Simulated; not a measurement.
# What other settings do to the phonons of VSe2 monolayer (1T)

Aim: a phonon run on VSe2 monolayer (1T) at the usual settings, then tests of other inputs against it.

Calculated with an electronic-structure code; DFT PBEsol, scalar-relativistic, plane waves, PAW.

### Step 1. The starting structure

The cell holds 3 atoms: 1 V and 2 Se. Its edges and angles: a = 3.263 Å, b = 3.263 Å, c = 29.927 Å, α = 90.0°, β = 90.0°, γ = 120.0°. Vacuum lies along c.

### Step 2. Linear response at the zone centre

The cell comes from relaxations at this level that are not shown. The zone centre comes first: it holds the modes that light can see, as far as symmetry allows. No field response is asked, since the mesh shows no gap.

The input, input.yaml:

```yaml
crystal:
  lattice:
    - [3.2634690974, 0.0, 0.0]
    - [-1.6317345487, 2.8262471428, 0.0]
    - [0.0, 0.0, 29.9272]
  atoms:
    - { symbol: V, position: [0.0, 0.0, 0.3341441899], spin: 0.38 }
    - { symbol: Se, position: [0.3333333333, 0.6666666667, 0.3868875202] }
    - { symbol: Se, position: [0.6666666667, 0.3333333333, 0.2814008596] }
  periodic: [true, true, false]
kpoints:
  mp_grid: { grid: [18, 18, 1] }
hamiltonian:
  xc: pbesol
scf:
  occupations: { method: gaussian, width: 0.15 }
output:
  eigenvalues: true
  populations: true
magnetization:
  spin_polarized: true
phonons:
  method: dfpt
```

Launch:

```bash
$ dft run input.yaml --threads 8 --pin off --max-ram 14336MiB --backend cpu --events-out ev --progress --plain --runs-dir out
```

Numbers of over 12 decimals in the logs are rounded to 6 here.

Output:

```text
Warning: crystal.symmetry: narrowed to the stabiliser of the run's FFT grids — unitary ops 12 → 6. A phonons.method: dfpt run fills in the rows of the dynamical matrix that it does not solve by its symmetry operations, which is exact only for operations that map its FFT grids onto themselves: filled in by any other, the frequencies could depend on the order in which like atoms are typed, or, by more than the grids' own error, on where the crystal sits among the grids' points. Excluded: 6 operations. The run can therefore solve more perturbations, solve them on more k-points, or both, and cost more. [rest of the remark cut]
Engine: dft, aarch64-unknown-linux-gnu
Pseudopotentials: kind: paw
Pseudopotential: V, paw, valence charge 13, recommended cutoff 420 eV (normal), V.paw
Pseudopotential: Se, paw, valence charge 16, recommended cutoff 420 eV (normal), Se.paw
Functional definition: PBEsol
  exchange = pbesol_x
  correlation = pbesol_c
Crystal: 3 atoms, lattice volume = 276.030 Å³
Basis set: ecut = 420 eV, 5513 PW (Γ), exchange–correlation on 48×48×432 points (8 copies of the dense FFT grid, shifted against one another)
Bands: 28, of which v1, the nominal top of the filled ones, is band 23 counted from 1 (22 counted from 0)
Symmetry: 12 space group operations
Space group: P-3m1 (ITA 164), of the structure as read, at distance tolerance 6.5e-5 Å
Magnetic group: BNS 164.85 (UNI 1315), of the structure as read, at distance tolerance 6.5e-5 Å
k-points: 37 of 324
Non-local potential: V, projectors of the file, l = 0: 3, l = 1: 2, l = 2: 3, l = 3: 1
Non-local potential: Se, projectors of the file, l = 0: 2, l = 1: 2, l = 2: 3, l = 3: 1
PAW form: soft (Blöchl's): semilocal exchange-correlation on the pseudo side does not see the compensation charge
PAW frozen core: V, regenerated for the run's functional, and the local potential with it (the file was generated under x = pbe(κ = 0.804, μ = 0.219515), c = pbe(β = 0.066725))
PAW frozen core: Se, regenerated for the run's functional, and the local potential with it (the file was generated under x = pbe(κ = 0.804, μ = 0.219515), c = pbe(β = 0.066725))
PAW one-centre angular grid: V, 590 points (default); XC on 64 Gauss nodes
PAW one-centre angular grid: Se, 590 points (default); XC on 64 Gauss nodes
Initial density: superposition of atomic densities (neutral atoms: chi_scale 0, normalization atom)
Starting moments: Σ|m| = 0.38 μB on 1 of 3 sites
Initial wavefunctions: pseudopotential atomic-orbital guess
Functional: x = pbesol(κ = 0.804, μ = 0.123457), c = pbesol(β = 0.046)
SCF 1 converged in 11 iterations: F = -13735.824591 eV  dr2 = 1.59e-10
  greatest PAW one-centre occupation: 1.000 electrons in one spin orbital (limit 2), on the Se atom at site 2 (counted from 0), in its partial waves of l = 2
a single point of the input's cell can leave the moments in the input for a lower state (scf.lower_state_search): this run first made a single point of its cell. This run's own SCFs start from the density of the state that the single point found, with the moments in the input. The single point stayed on the moments in the input.
k-points: 91 of 324 (irreducible under 2 space group operations, time reversal used)
Initial density: read from a saved state, or passed on in memory by an earlier SCF of this step, an earlier step, the calling program or the single point that the run made first
Stability of the state it starts from, as read at its close in the collinear treatment: not read negative (Ritz values of 1 − χ₀K, real part plus size of imaginary part, from 0.43 to 0.47, by its mixing steps under the symmetry group of the SCF that read it); its run was given moments
Starting moments: Σ|m| = 0.38 μB on 1 of 3 sites; this step starts from the density that it was given
iter 1 solved again at ethr=4.16e-7 eV; its pass at ethr=3.10e-3 eV (dr2=1.87e-4 eV) is discarded
SCF iter   1: F=—  HF=-13735.824592 eV  |F-HF|=—  |Δ(HF+E_count)|=         —  Δρ=1.12e-6 (↑1.12e-6 ↓9.85e-7)  dr2=8.00e-9  dr2_m=1.48e-10  M=0.379 μB ∫|m|=0.483 μB  β_m=0.65  ethr=4.16e-7  ⟨swp⟩=6.2  Hψ=48073  notcnv=0
eigensolver tolerance schedule: the retry pair's looser diagonalisation over-reported the residual by 23423.59 of it (diagonalisation noise at an unbounded share of the residual, at the tolerance the schedule requests for it); recorded, not acted on — ethr = c·dr2/N_el stays at c = 1.0e-1
preconditioner: auto → LDOS  [metal: Δε(μ)=0.090 eV  Ē_g=7.869 eV  σ=0.150 eV  W_gap=0.32  n_scr=14 (ndim 8)  ℏωp=9.2 eV  f_vac=0.769  D(μ)=1.88/eV (n_scr^D=10)]
spin=Collinear: LDOS preconditioning applied to the charge; magnetization (m = ρ↑ − ρ↓) channel mixes plain (no charge-response kernel on spin).
SCF iter   2: F=—  HF=-13735.824591 eV  |F-HF|=—  |Δ(HF+E_count)|=   8.53e-7  Δρ=1.02e-6 (↑1.02e-6 ↓9.73e-7)  dr2=1.03e-8  dr2_m=3.64e-11  M=0.379 μB ∫|m|=0.483 μB  β_m=0.30  ethr=1.78e-11  ⟨swp⟩=6.0  Hψ=18598  notcnv=0
SCF iter   3: F=—  HF=-13735.824591 eV  |F-HF|=—  |Δ(HF+E_count)|=  7.71e-10  Δρ=4.78e-7 (↑4.48e-7 ↓4.78e-7)  dr2=1.83e-9  dr2_m=2.05e-11  M=0.379 μB ∫|m|=0.483 μB  β_m=0.65  ethr=1.78e-11  ⟨swp⟩=3.3  Hψ=10654  notcnv=0
SCF iter   4: F=—  HF=-13735.824591 eV  |F-HF|=—  |Δ(HF+E_count)|=  5.57e-10  Δρ=2.53e-7 (↑2.24e-7 ↓2.53e-7)  dr2=4.13e-10  dr2_m=7.91e-12  M=0.379 μB ∫|m|=0.483 μB  β_m=0.82  ethr=4.06e-12  ⟨swp⟩=3.0  Hψ=10548  notcnv=0
SCF iter   5: F=—  HF=-13735.824591 eV  |F-HF|=—  |Δ(HF+E_count)|=  6.55e-11  Δρ=7.48e-8 (↑7.48e-8 ↓7.46e-8)  dr2=3.67e-11  dr2_m=2.98e-13  M=0.379 μB ∫|m|=0.483 μB  β_m=0.71  ethr=1.00e-12  ⟨swp⟩=3.0  Hψ=10489  notcnv=0
SCF iter   6: F=—  HF=-13735.824591 eV  |F-HF|=—  |Δ(HF+E_count)|=  1.09e-11  Δρ=6.13e-8 (↑6.13e-8 ↓6.01e-8)  dr2=2.74e-11  dr2_m=1.60e-13  M=0.379 μB ∫|m|=0.483 μB  β_m=0.47  ethr=1.00e-12  ⟨swp⟩=1.3  Hψ=5159  notcnv=0
SCF iter   7: F=-13735.824591 eV  HF=-13735.824591 eV  |F-HF|=1.00e-10  |Δ(HF+E_count)|=  6.00e-11  Δρ=3.62e-8 (↑3.57e-8 ↓3.62e-8)  dr2=9.76e-12  dr2_m=7.71e-14  M=0.379 μB ∫|m|=0.483 μB  ethr=1.00e-12  ⟨swp⟩=11.0  Hψ=32595  notcnv=0
SCF 2 converged in 7 iterations: F = -13735.824591 eV  dr2 = 9.76e-12
DFPT response loops at Γ: preconditioner auto → none (partly filled bands, converged f_vac=0.769); β = 0.30; Broyden in place of MSR1
SCF converged after 7 iterations
Magnetization: 0.3786 μB (22.6893 up, 22.3107 down)
Absolute magnetization: 0.4817 μB (∫|ρ↑−ρ↓|, with the PAW one-centre terms)
Spin contamination: 0.0072 ħ² per cell (⟨S²⟩ above its minimum at these occupations)
Per-site moments (μB) at R_I (Å): [(0.348701, 1.013912), (-0.016144, 1.013912), (-0.016144, 1.013912)]
Free energy (F): -13735.824591 eV
Harris-Foulkes:  -13735.824591 eV  (|F-HF|=1.00e-10)
Internal energy: -13735.803493 eV  (E = F + TS)
E sigma→0 (E₀):  -13735.814042 eV
Entropy (-TS):   -0.021098 eV (-7.033 meV/atom)
Fermi energy:    -5.008755 eV
--- Per-component energies (eV) ---
  E_band       = -1628.163818
  E_kinetic    = 574.591889
  E_local      = -121907.194579  (includes V_loc(G=0)·N_el)
  E_nonlocal   = -1229.195510
  E_hartree    = 60528.655308
  E_xc         = -336.940341
  E_vxc        = -362.030063  (∫ρ·V_xc dr)
  E_paw        = -4822.022957  (= ΣΔE_a)
  E_vpaw       = 238.355171  (= ΣTr[D̂ρ^β])
  E_aug_tail   = -0.000933  (compensation charges beyond the density's cutoff)
  E_ewald      = 53454.137051
  E_core_change = 2.166580  (= ΣΔE_core)
  E_smearing   = -0.021098  (= −TS)
  E_closure    = 0.000000  (closes the sum)
  Σ components = -13735.824591   (vs F -13735.824591, Δ=0.00e0)
--- Band table (eV; the first three rows and the last of 182) ---
  k-point 0 ↑: bands = [... 19 lower, -7.2511, -5.2230, -5.2089, -5.2089, -3.8600, -3.8600, -1.4549, -1.4549, ... 1 higher]
  k-point 1 ↑: bands = [... 19 lower, -6.9264, -5.3797, -5.3009, -5.2258, -3.9669, -3.8089, -1.7173 (-1.7173°), -1.5076, ... 1 higher]
  k-point 2 ↑: bands = [... 19 lower, -6.6928, -5.9130, -5.5140, -5.2523, -4.1080, -3.7181, -2.2592, -1.6326, ... 1 higher]
  k-point 90 ↓: bands = [... 19 lower, -8.1036, -8.0303, -7.3182, -4.3339, -4.0455, -3.4946, -2.9234, -1.6506, ... 1 higher]
  ° read free of the cell's end (the report's vacuum.weakly_bound_levels)
--- Phonons (Γ-DFPT): 6 representative perturbations + reference, on 91 of 324 k-points (Σ response iterations 22) ---
  ASR residual: 4.093e-5 → 0.000e0 eV/Å²; symmetrization residual: 5.488e-5 eV/Å²
  The last average, over the group as it would stand without the narrowing to the FFT grids, took up to 9.464e-6 eV/Å² of the zone centre's force constants
  ASR residual per site (eV/Å²): 2.73e-5 4.09e-5 3.74e-5
  Γ frequencies (cm⁻¹): 0.00 0.00 0.00 144.55 144.55 212.41 212.41 212.68 367.34
  non-analytic LO–TO correction: not included (Born effective charges unavailable; polar crystals: no LO–TO splitting at Γ)
--- Löwdin populations: 3 sites ---
  site symbol       q [e]    m [muB]
     0      V     12.4295     0.4277
     1     Se     16.1834    -0.0269
     2     Se     16.1834    -0.0269
  spilling = 0.004527 (of n_electrons = 45.000000)
```

Elapsed: 1.9 min, on 8 threads of Arm Neoverse V2, shared host; peak memory 3.6 GiB; 15 min of CPU time.

The column dr2 measures how far the density is from self-consistency, as an energy; F and HF (Harris–Foulkes) agree once it is small.

This step gave:

```yaml
magnetization: 0.3786 μB
absolute_magnetization: 0.4817 μB
site_moments: 0.3487, -0.01614, -0.01614 μB
gap_on_the_k_mesh: 0 eV
sum_rule_residual_before_enforcement: 4.09e-5 eV/Å²
point_group: -3m
area_per_atom: 3.074 Å²
highest_optical_mode_at_the_zone_centre_no_lo_to_term: 367.3 cm⁻¹
lowest_optical_zone_centre_mode: 144.6 cm⁻¹
```

Patterns of degenerate modes are one choice out of their space. The modes at Γ (shares of kinetic energy by element, %):

```tsv
mode	frequency (cm⁻¹)	symmetry	V %	Se %
1	0.0	acoustic	24	76
2	0.0	acoustic	24	76
3	0.0	acoustic	24	76
4	144.6	Eg	0	100
5	144.6	Eg	0	100
6	212.4	Eu	76	24
7	212.4	Eu	76	24
8	212.7	A1g	0	100
9	367.3	A2u	76	24
```

Displacements in mode 5 (144.6 cm⁻¹), the largest set to 1:
```
V1   0.00  0.00  0.00
Se2  1.00  0.00  0.00
Se3 -1.00  0.00  0.00
```

Displacements in mode 9 (367.3 cm⁻¹), the largest set to 1:
```
V1   0.00  0.00  1.00
Se2  0.00  0.00 -0.32
Se3  0.00  0.00 -0.32
```

Before it was imposed, the acoustic sum rule was missed by 4.1e-5 eV/Å². Small misses are needed for a sound result but don't prove that mesh and cutoff are converged. The lowest optical mode is real, 145 cm⁻¹.

### Step 3. Response at finite wavevector

Stability and thermal properties need the whole zone. Linear response on a 4×4×1 q mesh gives force constants as far as a supercell of that size would.

Changes to input.yaml since step 2:

```diff
@@ -11,3 +11,3 @@
 kpoints:
-  mp_grid: { grid: [18, 18, 1] }
+  mp_grid: { grid: [20, 20, 1] }
 hamiltonian:
@@ -23 +23,10 @@
   method: dfpt
+  qmesh: [4, 4, 1]
+  temperatures: { t_max: 1000, t_step: 50 }
+  qpath:
+    path:
+      - [0.0, 0.0, 0.0]
+      - [0.5, 0.0, 0.0]
+      - [0.33333333, 0.33333333, 0.0]
+      - [0.0, 0.0, 0.0]
+    npoints: 10
```

Output:

```text
[...]
Crystal: 3 atoms, lattice volume = 276.030 Å³
Basis set: ecut = 420 eV, 5513 PW (Γ), exchange–correlation on 48×48×432 points (8 copies of the dense FFT grid, shifted against one another)
Bands: 28, of which v1, the nominal top of the filled ones, is band 23 counted from 1 (22 counted from 0)
Symmetry: 12 space group operations
[...]
k-points: 44 of 400
[...]
Starting moments: Σ|m| = 0.38 μB on 1 of 3 sites
[...]
SCF 1 converged in 11 iterations: F = -13735.824350 eV  dr2 = 3.29e-10
[...]
k-points: 44 of 400 (irreducible under 6 space group operations, time reversal used)
[...]
SCF iter   6: F=-13735.824350 eV  HF=-13735.824350 eV  |F-HF|=0.00e0  |Δ(HF+E_count)|=  4.37e-11  Δρ=2.16e-8 (↑1.64e-8 ↓2.16e-8)  dr2=2.13e-12  dr2_m=9.60e-14  M=0.374 μB ∫|m|=0.479 μB  ethr=1.00e-12  ⟨swp⟩=11.9  Hψ=16408  notcnv=0
SCF 2 converged in 6 iterations: F = -13735.824350 eV  dr2 = 2.13e-12
phonons: the bands overlap, so this run is a metal and interpolates without the dipole-dipole term. If the crystal is really an insulator or semiconductor, its LO-TO splitting is missing
NSCF: frozen V_eff on 44 k-points
WARN: eigensolver did not converge (σ=↑ k=0): 1 band(s) unlocked after 2 eigensolves, warm-restarted (20 sweeps on the last) at ethr=1.24e-12 eV (storage-precision floor; scheduled 1.00e-12 eV) (lowest unlocked band 27, counted from 0; max residual 1.88e-5 eV among the unlocked bands, 1.88e-5 eV over every band; other slots of this pass that fall short are told together in one closing line; warning suppressed until the next SCF loop or pass starts)
WARN: eigensolver did not converge in 66 slots of this pass, the one above among them; of largest residual over every band (σ=↑ k=34): 1 band(s) unlocked (lowest unlocked band 27, counted from 0; max residual 5.93e-3 eV among the unlocked bands, 5.93e-3 eV over every band); of lowest unlocked band (σ=↑ k=0): band 27
[...]
DFPT response loops at q = (0, 0, 0) (fractional): preconditioner auto → none (partly filled bands, converged f_vac=0.769); β = 0.30; Broyden in place of MSR1
[...]
SCF converged after 6 iterations
Magnetization: 0.3739 μB (22.6870 up, 22.3130 down)
Absolute magnetization: 0.4770 μB (∫|ρ↑−ρ↓|, with the PAW one-centre terms)
[...]
Per-site moments (μB) at R_I (Å): [(0.344977, 1.013912), (-0.016175, 1.013912), (-0.016175, 1.013912)]
Free energy (F): -13735.824350 eV
[...]
Internal energy: -13735.801907 eV  (E = F + TS)
E sigma→0 (E₀):  -13735.813129 eV
Entropy (-TS):   -0.022443 eV (-7.481 meV/atom)
Fermi energy:    -5.009230 eV
[...]
--- Band table (eV; the first three rows and the last of 88) ---
  k-point 0 ↑: bands = [... 19 lower, -7.2511, -5.2214, -5.2070, -5.2070, -3.8601, -3.8601, -1.4545, -1.4545, ... 1 higher]
  k-point 1 ↑: bands = [... 19 lower, -6.9558, -5.3454, -5.2827, -5.2228, -3.9499, -3.8175, -1.6714 (-1.6714°), -1.4976, ... 1 higher]
  k-point 2 ↑: bands = [... 19 lower, -6.7272, -5.7788, -5.4654, -5.2429, -4.0872, -3.7340, -2.1466, -1.6047, ... 1 higher]
  k-point 43 ↓: bands = [... 19 lower, -8.4737, -7.7668, -7.7263, -4.0444, -3.8724, -3.7889, -2.4737, -2.1416, ... 1 higher]
  ° read free of the cell's end (the report's vacuum.weakly_bound_levels)
--- Phonons (Γ-DFPT): 6 representative perturbations + reference (Σ response iterations 20) ---
  ASR residual: 1.697e-5 → 0.000e0 eV/Å²; symmetrization residual: 5.830e-6 eV/Å²
[...]
ASR residual per site (eV/Å²): 1.62e-5 1.60e-5 1.70e-5
  Γ frequencies (cm⁻¹): 0.00 0.00 0.00 144.31 144.31 212.67 212.80 212.80 367.20
--- Phonons (arbitrary-q DFPT): 4 irreducible q on the 4×4×1 mesh ---
  q = [0.0000, 0.0000, 0.0000] (star 1, of the zone-centre solve; hermiticity 6.10e-7, symmetrization 2.72e-12, taken by the last average 4.07e-7): -0.00 -0.00 0.00 144.31 144.31 212.67 212.80 212.80 367.20
  q = [0.0000, 0.2500, 0.0000] (star 6, 9 solved perturbations on 210 of 400 k-point pairs; hermiticity 7.48e-7, symmetrization 2.40e-11, taken by the last average 7.20e-7): 17.00 58.05 63.72 147.75 169.97 170.52 176.64 235.43 333.53
[...]
q = [0.2500, 0.2500, 0.0000] (star 6, 6 solved perturbations in 1830 linear systems a pass and spin channel, the states on 400 of 400 k-point pairs; hermiticity 2.30e-6, symmetrization 8.49e-11, taken by the last average 2.06e-6): 91.04 109.95 120.33 173.41 175.14 195.51 219.48 263.39 283.39
  sum rule: each row above includes the acoustic sum rule's correction from the zone centre's row sums; it moved no ω² by more than (0.29 cm⁻¹)²
  mesh force constants: q→R imaginary residual 4.32e-18; ASR residual 1.697e-5 → 0.000e0 eV/Å²; symmetrization residual 1.421e-14 eV/Å²
  interpolated dispersion: 31 rows × 9 modes
  density of states and harmonic sums: on the 24×24×1 q-mesh, interpolated from the force constants of a 4×4×1 supercell (no non-analytic term)
  largest difference from the sums on the solved wave vectors: F 3.94e-2 eV, S 5.51e-5 and C_V 1.57e-5 eV/K
  zero-point energy: 0.094693 eV/cell   skipped modes (ω ≤ 0): 3   left out of the sums: 5.79e-4 of the cell's modes: C_V's classical limit lies that fraction below 3 k_B per atom; for a crystal, a wire or a layer, F and S can be off by more, and a phonons.interpolated_qmesh denser along its periods is the remedy for the sampling
--- Löwdin populations: 3 sites ---
  site symbol       q [e]    m [muB]
     0      V     12.4296     0.4231
     1     Se     16.1834    -0.0270
     2     Se     16.1834    -0.0270
  spilling = 0.004527 (of n_electrons = 45.000000)
```

The job ended after 16 min (8 threads; peak memory 9.3 GiB).

Numbers from this step:

* magnetization: 0.3739 μB
* absolute magnetization: 0.4770 μB
* site moments: 0.3450, -0.01617, -0.01617 μB
* sum-rule residual before enforcement: 1.70e-5 eV/Å²
* lowest frequency on the path: 0 cm⁻¹
* highest frequency on the path or at a solved wavevector: 367.2 cm⁻¹
* mean frequency: 169.8 cm⁻¹
* highest optical mode at the zone centre (no LO-TO term): 367.2 cm⁻¹
* lowest optical zone-centre mode: 144.3 cm⁻¹
* lowest mode on the q mesh (acoustic modes at Γ apart): 17 cm⁻¹
* zero-point energy per atom: 31.56 meV
* heat capacity at 300 K: 23.37 J/(mol atoms K)
* vibrational entropy at 300 K: 34.64 J/(mol atoms K)

Frequencies (cm⁻¹) solved at each irreducible wavevector; negative means imaginary. Frequencies by wavevector, by row:

```tsv
q in reciprocal lattice units	star	mode 1	mode 2	mode 3	mode 4	mode 5	mode 6	mode 7	mode 8	mode 9
0 0 0	1	0	0	0	144.3	144.3	212.7	212.8	212.8	367.2
0 0.25 0	6	17	58	63.7	147.8	170	170.5	176.6	235.4	333.5
0 -0.5 0	3	119.3	124.2	136.4	157.8	171.5	187.2	205.7	250.8	304.8
0.25 0.25 0	6	91	110	120.3	173.4	175.1	195.5	219.5	263.4	283.4
```

Symmetry leaves 4 wavevectors to solve. The lowest mode among them, the acoustic zeros apart, lies at q = (0, 0.25, 0) and is real, 17.0 cm⁻¹.

(Continued in part 2 of 2.)

[Logs are printed without paths, hosts, clocks, repeated set-up lines and the standing remarks that a program may print on its own settings, such as how far it seeks lower states.]

[Hosts, paths, dates, database ids (printed as entryN), source tags and the programs' standing remarks are cut or masked in the printed files.]
